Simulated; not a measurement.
# Rh(100) / 3 layers Pd(100) / Rh(100): resistance against film thickness, part 2 of 2

Wanted: interface resistance and thickness dependence for Rh(100) / 3 layers Pd(100) / Rh(100).

unnamed code; plane-wave DFT, LDA, PAW files; ballistic transport by layer matching (Landauer), zero bias; PAW set soft_1 (the session's first sound run).

So far. Step 2 (With 3 layers): The lead's potential steps by 3.2 meV from period to period, small in itself. The program estimates the junction's conductance to 4.1 % from the k-mesh, 0.5 % from the leads' distance from neutral and 2.2 % from their steps. Step 3 (With 5 layers, k-mesh 14×14×1, film layers 5): The conductance of the junction is 1.0e15 S/m², 8.7 % under the 1.1e15 S/m² of the last finished run, no more than the error estimates, leads' steps apart, of 4.1 and 5.1 % together.

### Step 4. With 6 layers, k-mesh 14×14×1, film layers 6

The stack now holds 6 film layers; the k-mesh follows the cell, and the energies span -0.27 to 0.27 eV.

System of this step: Rh(100) / 6 layers Pd(100) / Rh(100). The cell holds 14 atoms: 8 Rh and 6 Pd. Its edges and angles: a = 2.689 Å, b = 2.689 Å, c = 27.420 Å, α = 90.0°, β = 90.0°, γ = 90.0°. It derives from Rh and Pd. Regions: lead, 8 atoms (8 Rh); films, 6 atoms (6 Pd). The structure is stacked along c, and the current runs across the ab planes.

File input.yaml:

```yaml
crystal:
  lattice:
    - [2.6891977995, 0.0, 0.0]
    - [0.0, 2.6891977995, 0.0]
    - [0.0, 0.0, 27.4199238258]
  atoms:
    - { symbol: Rh, position: [0.0, 0.0, 0.034674604] }
    - { symbol: Rh, position: [0.5, 0.5, 0.104023812] }
    - { symbol: Rh, position: [0.0, 0.0, 0.1733730199] }
    - { symbol: Rh, position: [0.5, 0.5, 0.2427222279] }
    - { symbol: Pd, position: [0.0, 0.0, 0.3144973599] }
    - { symbol: Pd, position: [0.5, 0.5, 0.3886984159] }
    - { symbol: Pd, position: [0.0, 0.0, 0.462899472] }
    - { symbol: Pd, position: [0.5, 0.5, 0.537100528] }
    - { symbol: Pd, position: [0.0, 0.0, 0.6113015841] }
    - { symbol: Pd, position: [0.5, 0.5, 0.6855026401] }
    - { symbol: Rh, position: [0.0, 0.0, 0.7572777721] }
    - { symbol: Rh, position: [0.5, 0.5, 0.8266269801] }
    - { symbol: Rh, position: [0.0, 0.0, 0.895976188] }
    - { symbol: Rh, position: [0.5, 0.5, 0.965325396] }
kpoints:
  mp_grid: { grid: [14, 14, 1] }
hamiltonian:
  xc: lda
  pseudopotentials: { kind: paw, paw: { folder: soft_1 }, xc_functional: pbe }
scf:
  occupations: { method: fermi_dirac, width: 0.1 }
output:
  transmission:
    leads: [[0, 1]]
    kmesh: [28, 28]
    e_range: [-0.27, 0.27]
    de: 0.036
  write_potential: true
  write_density: true
  volumetric_format: npy
```

Started as:

```sh
> dft run input.yaml --threads 4 --pin off --max-ram 8192MiB --backend cpu --events-out ev --progress --plain --runs-dir out
```

Numbers of over 12 decimals in the logs are rounded to 6 here.

What it wrote:

```text
[...]
Crystal: 14 atoms, lattice volume = 198.295 Å³
Basis set: ecut = 420 eV, 3935 PW (Γ)
Bands: 147, of which v1, the nominal top of the filled ones, is band 122 counted from 1 (121 counted from 0)
Symmetry: 16 space group operations
[...]
k-points: 36 of 196
[...]
--- Transmission ---
  basis      : 69 plane waves across, 47 finite elements along
  points     : 120, standing for a mesh of 28 x 28
[...]
filled         : 14.0 meV under the level at which it is neutral
    channels       : 2.219388e0 a spin
[...]
slowest decay  : 0.0133 /Å at (0.4286, 0.2857)
  junction   : crystal 0 to crystal 0, 0.70 to 26.22 Å
    transmission   : 9.028908e-1 a spin
[...]
resistance     : 5.6181e-4 Ω µm² beyond half of each lead's own
[key lines of the parts left out:]
SCF converged after 12 iterations
Free energy (F): -91297.210574 eV
Fermi energy:    20.889429 eV
```

Run time: 1.8 min. Hardware: 4 threads of Arm Neoverse V1, shared host; peak memory 1.3 GiB; 6.3 min of CPU time.

Numbers from this step:

| Quantity | Value |
| --- | --- |
| free energy | -91297.2106 eV |
| energy at zero smearing | -91296.8520 eV |
| Fermi energy | 20.89 eV |
| step of the lead's potential | 7.2 meV |
| estimated errors of the lead's conductance | 0, 3.4, 0.6 % (band edges, k-mesh, distance from neutral) |
| lead conductance per cell | 2.212 G₀ |
| conductance of the junction | 1.02e15 S/m² |
| junction conductance per cell | 0.9488 G₀ |
| estimated errors of the junction's conductance | 0.4, 0.7, 5.5, 15905, 3.1 % (energy step, band edges, k-mesh, leads' steps, distance from neutral) |
| area resistance that the stack adds (contact term taken off, spin by spin) | 0.5618 fΩ m² |

Per spin. Table of transmission, zone mean by energy, zero at the Fermi level:

```tsv
energy (eV)	transmission, zone mean
-0.270	1.23
-0.234	1.21
-0.198	1.17
-0.162	1.18
-0.126	1.17
-0.090	1.16
-0.054	1.06
-0.018	0.987
0.018	0.903
0.054	0.847
0.090	0.778
0.126	0.732
0.162	0.706
0.198	0.674
0.234	0.650
0.270	0.616
```

The conductance of the junction is 1.0e15 S/m², 2.0 % under the 1.0e15 S/m² of the last finished run, within the error estimates, leads' steps apart, of 5.1 and 5.5 %. The estimate from the leads' steps, 15905 %, is larger still.

### Step 5. With 8 layers, k-mesh 14×14×1, film layers 8

The stack now holds 8 film layers; the k-mesh follows the cell, and the energies span -0.27 to 0.27 eV.

System of this step: Rh(100) / 8 layers Pd(100) / Rh(100). The cell holds 16 atoms: 8 Rh and 8 Pd. Cell: a = 2.689 Å, b = 2.689 Å, c = 31.489 Å, α = 90.0°, β = 90.0°, γ = 90.0°. It derives from Rh and Pd. Regions: lead, 8 atoms (8 Rh); films, 8 atoms (8 Pd). The structure is stacked along c, and the current runs across the ab planes.

input.yaml, the sections that differ from step 4:

```yaml
crystal:
  lattice:
    - [2.6891977995, 0.0, 0.0]
    - [0.0, 2.6891977995, 0.0]
    - [0.0, 0.0, 31.4890984344]
  atoms:
    - { symbol: Rh, position: [0.0, 0.0, 0.0301937828] }
    - { symbol: Rh, position: [0.5, 0.5, 0.0905813485] }
    - { symbol: Rh, position: [0.0, 0.0, 0.1509689142] }
    - { symbol: Rh, position: [0.5, 0.5, 0.2113564799] }
    - { symbol: Pd, position: [0.0, 0.0, 0.2738564799] }
    - { symbol: Pd, position: [0.5, 0.5, 0.3384689142] }
    - { symbol: Pd, position: [0.0, 0.0, 0.4030813485] }
    - { symbol: Pd, position: [0.5, 0.5, 0.4676937828] }
    - { symbol: Pd, position: [0.0, 0.0, 0.5323062172] }
    - { symbol: Pd, position: [0.5, 0.5, 0.5969186515] }
    - { symbol: Pd, position: [0.0, 0.0, 0.6615310858] }
    - { symbol: Pd, position: [0.5, 0.5, 0.7261435201] }
    - { symbol: Rh, position: [0.0, 0.0, 0.7886435201] }
    - { symbol: Rh, position: [0.5, 0.5, 0.8490310858] }
    - { symbol: Rh, position: [0.0, 0.0, 0.9094186515] }
    - { symbol: Rh, position: [0.5, 0.5, 0.9698062172] }
# kpoints, hamiltonian, scf, output: as in step 4
```

What it wrote:

```text
[...]
Crystal: 16 atoms, lattice volume = 227.722 Å³
Basis set: ecut = 420 eV, 4509 PW (Γ)
Bands: 168, of which v1, the nominal top of the filled ones, is band 140 counted from 1 (139 counted from 0)
Symmetry: 16 space group operations
[...]
k-points: 36 of 196
[...]
--- Transmission ---
  basis      : 69 plane waves across, 54 finite elements along
  points     : 120, standing for a mesh of 28 x 28
[...]
filled         : 14.1 meV under the level at which it is neutral
    channels       : 2.219388e0 a spin
[...]
slowest decay  : 0.0133 /Å at (0.4286, 0.2857)
  junction   : crystal 0 to crystal 0, 0.70 to 30.29 Å
    transmission   : 8.533365e-1 a spin
[...]
resistance     : 6.1307e-4 Ω µm² beyond half of each lead's own
[key lines of the parts left out:]
SCF converged after 12 iterations
Free energy (F): -104986.503252 eV
Fermi energy:    20.692290 eV
```

The job ended after 2.1 min (4 threads; peak memory 1.6 GiB; 7.7 min of CPU time).

Numbers from this step:

* free energy: -104986.5033 eV
* energy at zero smearing: -104986.0856 eV
* Fermi energy: 20.69 eV
* lead conductance per cell: 2.211 G₀
* conductance of the junction: 9.66e14 S/m²
* junction conductance per cell: 0.9017 G₀
* estimated errors of the junction's conductance: 0.4, 1.2, 4.9, 988.3, 2.5 % (energy step, band edges, k-mesh, leads' steps, distance from neutral)
* area resistance that the stack adds (contact term taken off, spin by spin): 0.6131 fΩ m²

Per spin. The transmission, zone mean by energy, zero at the Fermi level:

```tsv
energy (eV)	transmission, zone mean
-0.270	1.28
-0.234	1.21
-0.198	1.10
-0.162	1.07
-0.126	1.04
-0.090	1.04
-0.054	1.01
-0.018	0.951
0.018	0.853
0.054	0.842
0.090	0.760
0.126	0.689
0.162	0.658
0.198	0.630
0.234	0.616
0.270	0.582
```

The conductance of the junction is 9.7e14 S/m², 5.0 % under the 1.0e15 S/m² of the last finished run, within the error estimates, leads' steps apart, of 5.5 and 4.9 %. The estimate from the leads' steps, 988 %, is larger still.

### Step 6. With 10 layers, k-mesh 14×14×1, film layers 10

The stack now holds 10 film layers; the k-mesh follows the cell, and the energies span -0.27 to 0.27 eV.

System of this step: Rh(100) / 10 layers Pd(100) / Rh(100). The cell holds 18 atoms: 8 Rh and 10 Pd. Cell: a = 2.689 Å, b = 2.689 Å, c = 35.558 Å, α = 90.0°, β = 90.0°, γ = 90.0°. It derives from Rh and Pd. Regions: lead, 8 atoms (8 Rh); films, 10 atoms (10 Pd). The structure is stacked along c, and the current runs across the ab planes.

input.yaml, the sections that differ from step 5:

```yaml
crystal:
  lattice:
    - [2.6891977995, 0.0, 0.0]
    - [0.0, 2.6891977995, 0.0]
    - [0.0, 0.0, 35.558273043]
  atoms:
    - { symbol: Rh, position: [0.0, 0.0, 0.0267385033] }
    - { symbol: Rh, position: [0.5, 0.5, 0.0802155098] }
    - { symbol: Rh, position: [0.0, 0.0, 0.1336925163] }
    - { symbol: Rh, position: [0.5, 0.5, 0.1871695229] }
    - { symbol: Pd, position: [0.0, 0.0, 0.2425172235] }
    - { symbol: Pd, position: [0.5, 0.5, 0.2997356183] }
    - { symbol: Pd, position: [0.0, 0.0, 0.3569540131] }
    - { symbol: Pd, position: [0.5, 0.5, 0.4141724078] }
    - { symbol: Pd, position: [0.0, 0.0, 0.4713908026] }
    - { symbol: Pd, position: [0.5, 0.5, 0.5286091974] }
    - { symbol: Pd, position: [0.0, 0.0, 0.5858275922] }
    - { symbol: Pd, position: [0.5, 0.5, 0.6430459869] }
    - { symbol: Pd, position: [0.0, 0.0, 0.7002643817] }
    - { symbol: Pd, position: [0.5, 0.5, 0.7574827765] }
    - { symbol: Rh, position: [0.0, 0.0, 0.8128304771] }
    - { symbol: Rh, position: [0.5, 0.5, 0.8663074837] }
    - { symbol: Rh, position: [0.0, 0.0, 0.9197844902] }
    - { symbol: Rh, position: [0.5, 0.5, 0.9732614967] }
# kpoints, hamiltonian, scf, output: as in step 5
```

What it wrote:

```text
[...]
Crystal: 18 atoms, lattice volume = 257.150 Å³
Basis set: ecut = 420 eV, 5099 PW (Γ)
Bands: 190, of which v1, the nominal top of the filled ones, is band 158 counted from 1 (157 counted from 0)
Symmetry: 16 space group operations
[...]
k-points: 36 of 196
[...]
--- Transmission ---
  basis      : 69 plane waves across, 60 finite elements along
  points     : 120, standing for a mesh of 28 x 28
[...]
filled         : 12.3 meV under the level at which it is neutral
    channels       : 2.219388e0 a spin
[...]
slowest decay  : 0.0131 /Å at (0.4286, 0.2857)
  junction   : crystal 0 to crystal 0, 0.70 to 34.35 Å
    transmission   : 8.295802e-1 a spin
[...]
resistance     : 6.6596e-4 Ω µm² beyond half of each lead's own
[key lines of the parts left out:]
SCF converged after 12 iterations
Free energy (F): -118675.759365 eV
Fermi energy:    20.542107 eV
```

The job ended after 2.7 min (4 threads; peak memory 1.9 GiB).

Numbers from this step:

| Quantity | Value |
| --- | --- |
| free energy | -118675.7594 eV |
| energy at zero smearing | -118675.2677 eV |
| Fermi energy | 20.54 eV |
| step of the lead's potential | 7.3 meV |
| estimated errors of the lead's conductance | 0, 3.4, 0.5 % (band edges, k-mesh, distance from neutral) |
| lead conductance per cell | 2.213 G₀ |
| conductance of the junction | 9.19e14 S/m² |
| junction conductance per cell | 0.8581 G₀ |
| estimated errors of the junction's conductance | 1.1, 1.2, 4.9, 57.2, 2.3 % (energy step, band edges, k-mesh, leads' steps, distance from neutral) |
| area resistance that the stack adds (contact term taken off, spin by spin) | 0.6660 fΩ m² |

Per spin. The transmission, zone mean by energy, zero at the Fermi level:

```tsv
energy (eV)	transmission, zone mean
-0.270	1.27
-0.234	1.27
-0.198	1.18
-0.162	1.09
-0.126	1.08
-0.090	0.983
-0.054	0.912
-0.018	0.917
0.018	0.830
0.054	0.757
0.090	0.718
0.126	0.688
0.162	0.653
0.198	0.599
0.234	0.582
0.270	0.568
```

The conductance of the junction is 9.2e14 S/m², 4.8 % under the 9.7e14 S/m² of the last finished run, within the error estimates, leads' steps apart, of 4.9 and 4.9 %. The estimate from the leads' steps, 57 %, is larger still.

### Step 7. All levels side by side

Times are for 4 threads of Arm Neoverse V1, shared host. Results by setting:

```tsv
no.	film layers	area resistance that the stack adds (contact term taken off, spin by spin) (fΩ m²)	conductance of the junction (S/m²)	time	memory (GiB)
1	3	0.4589	1.14e15	3.1 min	1.3
2	5	0.5425	1.04e15	1.7 min	1.2
3	6	0.5618	1.02e15	1.8 min	1.3
4	8	0.6131	9.66e14	2.1 min	1.6
5	10	0.6660	9.19e14	2.7 min	1.9
```

### Step 8. With 5 layers

The run is repeated with changed settings as a check of sensitivity.

This step: plane-wave DFT, LDA, PAW files; ballistic transport by layer matching (Landauer), zero bias; changed: output.transmission.temperature = 77.0; PAW set soft_1.

System of this step: Rh(100) / 5 layers Pd(100) / Rh(100). The cell holds 14 atoms: 9 Rh and 5 Pd. Its edges and angles: a = 2.689 Å, b = 2.689 Å, c = 27.287 Å, α = 90.0°, β = 90.0°, γ = 90.0°. It derives from Rh and Pd. Regions: lead, 9 atoms (9 Rh); films, 5 atoms (5 Pd). The structure is stacked along c, and the current runs across the ab planes.

File input.yaml:

```yaml
crystal:
  lattice:
    - [2.6891977995, 0.0, 0.0]
    - [0.0, 2.6891977995, 0.0]
    - [0.0, 0.0, 27.2868865215]
  atoms:
    - { symbol: Rh, position: [0.0, 0.0, 0.0348436601] }
    - { symbol: Rh, position: [0.5, 0.5, 0.1045309804] }
    - { symbol: Rh, position: [0.0, 0.0, 0.1742183007] }
    - { symbol: Rh, position: [0.5, 0.5, 0.2439056209] }
    - { symbol: Pd, position: [0.0, 0.0, 0.3160306928] }
    - { symbol: Pd, position: [0.5, 0.5, 0.3905935163] }
    - { symbol: Pd, position: [0.0, 0.0, 0.4651563399] }
    - { symbol: Pd, position: [0.5, 0.5, 0.5397191634] }
    - { symbol: Pd, position: [0.0, 0.0, 0.6142819869] }
    - { symbol: Rh, position: [0.5, 0.5, 0.6864070588] }
    - { symbol: Rh, position: [0.0, 0.0, 0.7560943791] }
    - { symbol: Rh, position: [0.5, 0.5, 0.8257816993] }
    - { symbol: Rh, position: [0.0, 0.0, 0.8954690196] }
    - { symbol: Rh, position: [0.5, 0.5, 0.9651563399] }
kpoints:
  mp_grid: { grid: [14, 14, 1] }
hamiltonian:
  xc: lda
  pseudopotentials: { kind: paw, paw: { folder: soft_1 }, xc_functional: pbe }
scf:
  occupations: { method: fermi_dirac, width: 0.1 }
output:
  transmission:
    leads: [[0, 1]]
    kmesh: [28, 28]
    e_range: [-0.27, 0.27]
    de: 0.036
    temperature: 77.0
  write_potential: true
  write_density: true
  volumetric_format: npy
```

What it wrote:

```text
[...]
Crystal: 14 atoms, lattice volume = 197.333 Å³
Basis set: ecut = 420 eV, 3919 PW (Γ)
Bands: 146, of which v1, the nominal top of the filled ones, is band 122 counted from 1 (121 counted from 0)
Symmetry: 16 space group operations
[...]
k-points: 36 of 196
[...]
SCF iter   1: F=—  HF=-90761.742749 eV  |F-HF|=—  |Δ(HF+E_count)|=         —  Δρ=3.02e-1  dr2=5.32e3  ethr=3.10e-3  ⟨swp⟩=5.0  Hψ=17722  notcnv=0  defer=60
[...]
SCF iter  12: F=-90731.262199 eV  HF=-90731.262199 eV  |F-HF|=8.85e-9  |Δ(HF+E_count)|=   3.77e-9  Δρ=1.11e-6  dr2=9.43e-9  ethr=4.12e-11  ⟨swp⟩=2.0  Hψ=9654  notcnv=0
SCF 1 converged in 12 iterations: F = -90731.262199 eV  dr2 = 9.43e-9
[...]
transmission: 552 of 5520 steps passed
transmission: 1104 of 5520 steps passed
[...]
transmission: 5520 of 5520 steps passed
SCF converged after 12 iterations
Free energy (F): -90731.262199 eV
[...]
Internal energy: -90730.567346 eV  (E = F + TS)
E sigma→0 (E₀):  -90730.914773 eV
Entropy (-TS):   -0.694853 eV (-49.632 meV/atom)
Fermi energy:    21.085453 eV
[...]
--- Band table (eV; the first three rows and the last of 36) ---
  k-point 0: bands = [... 118 lower, 20.7424, 20.7424, 20.7545, 20.8610, 20.8610, 20.9213, 21.0037, 21.0039, ... 20 higher]
  k-point 1: bands = [... 118 lower, 20.5321, 20.5470, 20.5483, 20.6678, 20.7058, 20.8980, 20.9207, 20.9805, ... 20 higher]
  k-point 2: bands = [... 118 lower, 20.2617, 20.3004, 20.3229, 20.5416, 20.6154, 20.7078, 20.8113, 20.9809, ... 20 higher]
  k-point 35: bands = [... 118 lower, 22.0459, 22.0857, 22.0866, 22.0882, 22.0934, 22.0951, 22.2470, 22.2470, ... 20 higher]
--- Transmission ---
  basis      : 69 plane waves across, 46 finite elements along
  points     : 120, standing for a mesh of 28 x 28
[...]
channels       : 2.219388e0 a spin
    conductance    : none, the energies end too early or step too widely for 77 K: set another output.transmission.e_range or a lower de, or, where they end at an eighth of basis.ecutwfc, a higher one
    slowest decay  : 0.0127 /Å at (0.4286, 0.2857)
  junction   : crystal 0 to crystal 0, -0.70 to 24.69 Å
    transmission   : 9.266666e-1 a spin
[...]
```

Run time: 75 s. Hardware: 4 threads; peak memory 1.2 GiB.

Numbers from this step:

```yaml
free_energy: -90731.2622 eV
energy_at_zero_smearing: -90730.9148 eV
fermi_energy: 21.09 eV
step_of_the_lead_s_potential: 2.7 meV
```

Per spin. The transmission, zone mean by energy, zero at the Fermi level:

```tsv
energy (eV)	transmission, zone mean
-0.270	1.29
-0.234	1.27
-0.198	1.25
-0.162	1.24
-0.126	1.21
-0.090	1.16
-0.054	1.07
-0.018	0.998
0.018	0.927
0.054	0.886
0.090	0.814
0.126	0.801
0.162	0.763
0.198	0.727
0.234	0.685
0.270	0.652
```

With these settings the solved energies don't cover or resolve the Fermi function, so the program prints no conductance.

### Step 9. Outcome

```json
{
  "area resistance, 3 layers": "0.459 fΩ m²",
  "area resistance, 5 layers": "0.542 fΩ m²",
  "area resistance, 6 layers": "0.562 fΩ m²",
  "area resistance, 8 layers": "0.613 fΩ m²",
  "area resistance, 10 layers": "0.666 fΩ m²"
}
```

The stack adds 0.46 fΩ m² with 3 layers and 0.67 fΩ m² with 10. From 5 to 10 layers it grows by 23 %, though no single step exceeds the two runs' error estimates together; nothing scatters inside a perfect film, so this is no ohmic growth. Atoms sit on ideal sites and aren't relaxed. The program's estimate of the error from the leads' steps alone runs to 15905 %, although the steps are small; only longer leads would test it. Pd(100) is compressed by 2.2 % in plane to fit Rh(100), at its own atomic volume.

[Logs are printed without paths, hosts, clocks, repeated set-up lines and the standing remarks that a program may print on its own settings, such as how far it seeks lower states.]

[Hosts, paths, dates, database ids (printed as entryN), source tags and the programs' standing remarks are cut or masked in the printed files.]
